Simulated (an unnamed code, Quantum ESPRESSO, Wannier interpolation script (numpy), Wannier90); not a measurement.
## Is 2H TiSe2 monolayer topological?

Do the filled bands of 2H TiSe2 monolayer carry a topological index?

Calculated with the unnamed code; PBE, plane waves, spinors with spin–orbit coupling.

## 1. The starting structure

The cell holds 3 atoms: 1 Ti and 2 Se. Its edges and angles: a = 3.567 Å, b = 3.567 Å, c = 16.630 Å, α = 90.0°, β = 90.0°, γ = 120.0°. own sheet built from covalent radii, 13 A of vacuum; start for a relaxation. Vacuum lies along c.

 

## 2. Coarse relaxation

The built sheet is only a guess, so atoms and in-plane cell are relaxed first, cheaply: no spin–orbit coupling and a coarse mesh. The height of the cell is held.

Input file input.yaml:

```yaml
crystal:
  lattice:
    - [3.5672, 0.0, 0.0]
    - [-1.7836, 3.089286, 0.0]
    - [0.0, 0.0, 16.63]
  atoms:
    - { symbol: Ti, position: [0.0, 0.0, 0.5] }
    - { symbol: Se, position: [0.33333333, 0.66666667, 0.60903524] }
    - { symbol: Se, position: [0.33333333, 0.66666667, 0.39096476] }
kpoints:
  mp_grid: { grid: [6, 6, 1] }
scf:
  occupations: { method: fermi_dirac, width: 0.05 }
  max_iter: 100
hamiltonian:
  xc: pbe
relax:
  adjacent_minimum: "off"
  f_tol: 0.05
  max_steps: 40
  cell: { fix: [c, alpha, beta] }
```

On the command line:

```
dft run input.yaml --threads 4 --pin off --max-ram 10240MiB --backend cpu --events-out ev --progress --plain --runs-dir out
```

Numbers of over 12 decimals in the logs are rounded to 6 here.

Log:

```text
Engine: dft, aarch64-unknown-linux-gnu
Pseudopotentials: kind: paw
Pseudopotential: Ti, paw, valence charge 12, recommended cutoff 420 eV (normal), Ti.paw
Pseudopotential: Se, paw, valence charge 16, recommended cutoff 420 eV (normal), Se.paw
Functional definition: PBE
  parameter kappa = 0.804
  parameter beta = 0.066725
  exchange = pbe_x(kappa = kappa, mu = beta*pi^2/3)
[...]
F+E_penalty+E_count = -13440.82821726 eV   max|allowed force component| = 1.499e-2 eV/Å   (the final SCF, on the basis selected at the relaxed cell)
  cell:  # Å, volume = 176.1365 Å³
    - [3.497142, 0, 0.0]
    - [-1.748571, 3.028614, 0.0]
    - [0.0, 0.0, 16.63]
  atoms:
    - { symbol: Ti, position: [3.7007434429898756e-17, 3.2895496857430804e-17, 0.5] }
    - { symbol: Se, position: [0.333333, 0.666667, 0.597283] }
    - { symbol: Se, position: [0.333333, 0.666667, 0.402717] }
[key lines of the parts left out:]
SCF converged after 6 iterations
Free energy (F): -13440.828217 eV
Fermi energy:    -0.297064 eV
P = ⅓ Tr σ = -0.0124 GPa (-0.124 kbar)
```

The job ended after 3.2 s (4 threads of Arm Neoverse V2, shared host; peak memory 0.45 GiB).

The steps of the relaxation:

```csv
step,energy less that of the first step (eV),largest force component (eV/Å),pressure (GPa),volume (Å³)
1,0.0000,2.1027,-3.80,183.26
2,-0.4993,0.1338,-0.75,181.39
3,-0.5144,0.0751,0.11,176.25
4,-0.5148,0.0151,-0.01,176.14
5*,-0.5146,0.0150,-0.01,176.14
```

Relaxation steps marked * repeat the geometry before them on a plane-wave basis chosen anew for their cell, so energy and pressure can jump there.

The run keeps the 12 symmetry operations that it works with, so distortions that break them were not tested.

```csv
cell as run,before,after,change
a (Å),3.567,3.497,-2.0 %
b (Å),3.567,3.497,-2.0 %
```

The atoms that moved most (Å, along periodic axes as changes of fractional coordinates times the final cell, across vacuum about the mean position):

```csv
atom,dx,dy,dz,length
Se2,0.000,0.000,-0.195,0.195
Se3,0.000,0.000,0.195,0.195
```

The relaxed structure:

```
Ti Se
1.0
     3.49714    0.00000    0.00000
    -1.74857    3.02861    0.00000
     0.00000    0.00000   16.63000
Ti Se
1 2
Direct
  0.00000 0.00000 0.50000
  0.33333 0.66667 0.59728
  0.33333 0.66667 0.40272
```

## 3. Relaxation

A finer mesh and a tighter force limit carry the relaxation on; a new start also renews the basis for the changed cell.

Input file input.yaml:

```yaml
crystal:
  lattice:
    - [3.4971418224, 0.0, 0.0]
    - [-1.7485709112, 3.0286136588, 0.0]
    - [0.0, 0.0, 16.63]
  atoms:
    - { symbol: Ti, position: [0.0, 0.0, 0.5] }
    - { symbol: Se, position: [0.3333333333, 0.6666666667, 0.5972833395] }
    - { symbol: Se, position: [0.3333333333, 0.6666666667, 0.4027166605] }
kpoints:
  mp_grid: { grid: [8, 8, 1] }
scf:
  occupations: { method: fermi_dirac, width: 0.05 }
  max_iter: 100
hamiltonian:
  xc: pbe
relax:
  adjacent_minimum: "off"
  f_tol: 0.01
  max_steps: 60
  cell: { fix: [c, alpha, beta] }
```

Log:

```text
[...]
Crystal: 3 atoms, lattice volume = 176.137 Å³
Basis set: ecut = 420 eV, 3445 PW (Γ), exchange–correlation on 48×48×240 points (8 copies of the dense FFT grid, shifted against one another)
Bands: 27, of which v1, the nominal top of the filled ones, is band 22 counted from 1 (21 counted from 0)
Symmetry: 12 space group operations
[...]
k-points: 10 of 64 (time reversal used)
[...]
P = ⅓ Tr σ = -0.0339 GPa (-0.339 kbar)
--- Relaxed structure (1 steps of the walk, 1 accepted, 1 SCFs on fresh bases) ---
[...]
cell:  # Å, volume = 176.1365 Å³
    - [3.497142, 0.0, 0.0]
    - [-1.748571, 3.028614, 0.0]
    - [0.0, 0.0, 16.63]
  atoms:
    - { symbol: Ti, position: [0.0, -2.8783559898885975e-17, 0.500000] }
    - { symbol: Se, position: [0.333333, 0.666667, 0.5972833395] }
    - { symbol: Se, position: [0.333333, 0.666667, 0.402717] }
[key lines of the parts left out:]
SCF converged after 6 iterations
Free energy (F): -13440.832884 eV
Fermi energy:    -0.293862 eV
```

Elapsed: 1.7 s, on 4 threads; peak memory 0.44 GiB.

Little changed from the start: no atom moved by 0.005 Å and no cell edge by 0.1 %.

## 4. Self-consistent run, the unnamed code

Spin–orbit coupling can change the order of the bands, so the run uses two-component states.

input.yaml, the sections that differ from step 3:

```yaml
kpoints:
  mp_grid: { grid: [7, 7, 1] }
  band_path:
    path:
      - [0.0, 0.0, 0.0]
      - [0.5, 0.0, 0.0]
      - [0.3333333333, 0.3333333333, 0.0]
      - [0.0, 0.0, 0.0]
    npoints: 15
scf:
  occupations: { method: fermi_dirac, width: 0.05 }
  n_extra_bands: 14
  max_iter: 120
magnetization:
  noncollinear: true
  spin_orbit: true
output:
  write_bands: true
  eigenvalues: true
checkpoint:
  write: ck
# crystal, hamiltonian: as in step 3
# relax: removed
```

Log:

```text
[...]
non-collinear run that drives no moment, with spin-orbit: no starting moment large enough to seed its density (crystal.atoms[].spin), no starting occupations that ask for one, no magnetisation constraint and no magnetic field, so the semilocal B_xc is pinned to zero
Crystal: 3 atoms, lattice volume = 176.137 Å³
Basis set: ecut = 420 eV, 3445 PW (Γ)
[...]
k-point 0: bands = [... 40 lower, -0.6813, -0.6813, -0.5121, -0.5121, 0.9054, 0.9054, 2.4341, 2.4341, ... 10 higher]
  k-point 1: bands = [... 40 lower, -0.9340, -0.9340, -0.6693, -0.6693, 0.7119, 0.7119, 2.1707, 2.1707, ... 10 higher]
  k-point 2: bands = [... 40 lower, -1.1493, -1.1493, -0.8875, -0.8875, 0.1941, 0.1941, 1.9604, 1.9604, ... 10 higher]
  k-point 7: bands = [... 40 lower, -2.5542, -2.4042, -1.0635, -1.0586, 0.4860, 0.5438, 1.6361, 1.6415, ... 10 higher]
[key lines of the parts left out:]
SCF converged after 8 iterations
Magnetization: |M| = 0.0000 μB,  M = (+0.0000, +0.0000, +0.0000) μB
Free energy (F): -13441.235440 eV
Fermi energy:    -0.274713 eV
```

Elapsed: 19 s, on 4 threads; peak memory 1.1 GiB; 74 s of CPU time.

Read from the output:

```
Fermi energy                      : -0.2747 eV
gap, the smaller of mesh and path : 0.532 eV
```

The run, held to time reversal, converged; its Fermi energy lies at -0.27 eV on this program's zero.

## 5. Topological invariants

The run restarts from the converged density, follows the filled states over planes of the zone, and reads parities where the symmetry of the state allows it.

input.yaml, the sections that differ from step 4:

```yaml
kpoints:
  mp_grid: { grid: [7, 7, 1] }
checkpoint:
  read: ck
output:
  topological_invariants: true
# crystal, scf, hamiltonian, magnetization: as in step 4
```

Log:

```text
[...]
Crystal: 3 atoms, lattice volume = 176.137 Å³
Basis set: ecut = 420 eV, 3445 PW (Γ)
Bands: 58, of which v1, the nominal top of the filled ones, is band 44 counted from 1 (43 counted from 0)
Symmetry: 12 space group operations + 12 with time reversal
[...]
k-points: 8 of 49 (time reversal used)
[...]
--- Topological invariants of the lowest 44 bands, as many as the electrons (of this functional, at the state reached) ---
  two sampled axes: the sheet's index is ν = 0
  bands 44 and 45 are separated throughout the plane, as estimated from the states at the SCF's k-points
  smallest direct gap kept (no minimum is searched for): 0.8745 eV, known to 1.6e-4 eV, at k = (0.0000, 0.4286, 0.0000) in reciprocal vectors
  plane       ν
  k3 = 0      0
[key lines of the parts left out:]
Converged-ψ floor refinement (derivative, response, wavefunction or occupation consumer): ⟨swp⟩=7.1  Hψ=3137  notcnv=0
SCF converged after 3 iterations
Magnetization: |M| = 0.0000 μB,  M = (+0.0000, +0.0000, +0.0000) μB
Free energy (F): -13441.235440 eV
Fermi energy:    -0.274768 eV
```

Run time: 23 s. Hardware: 4 threads; peak memory 1 GiB; 84 s of CPU time.

Planes of the zone:

```csv
normal,place,result
b3,centre,ν = 0
```

The Z₂ index is 0: no edge states are protected by time reversal.

## 6. Results

```json
{
  "direct gap between filled and empty bands": "open",
  "Z₂ index of the sheet": "0"
}
```

In words: The Z₂ index is 0: no edge states are protected by time reversal.

[Logs and program files are shortened in this print: banners, set-up blocks, solver, clock and traceback lines can be left out without a mark of their own.]

[Logs are printed without paths, hosts, clocks, repeated set-up lines and the standing remarks that a program may print on its own settings, such as how far it seeks lower states.]

[Hosts, paths, dates, database ids (printed as entryN), source tags and the programs' standing remarks are cut or masked in the printed files.]

[Where a cell is said to come from a database of computed structures, the database is the Materials Project.]

[Lattice constants of own cells that a recipe calls measured were typed without a cited source.]

[This study's Quantum ESPRESSO runs used version 7.5.]
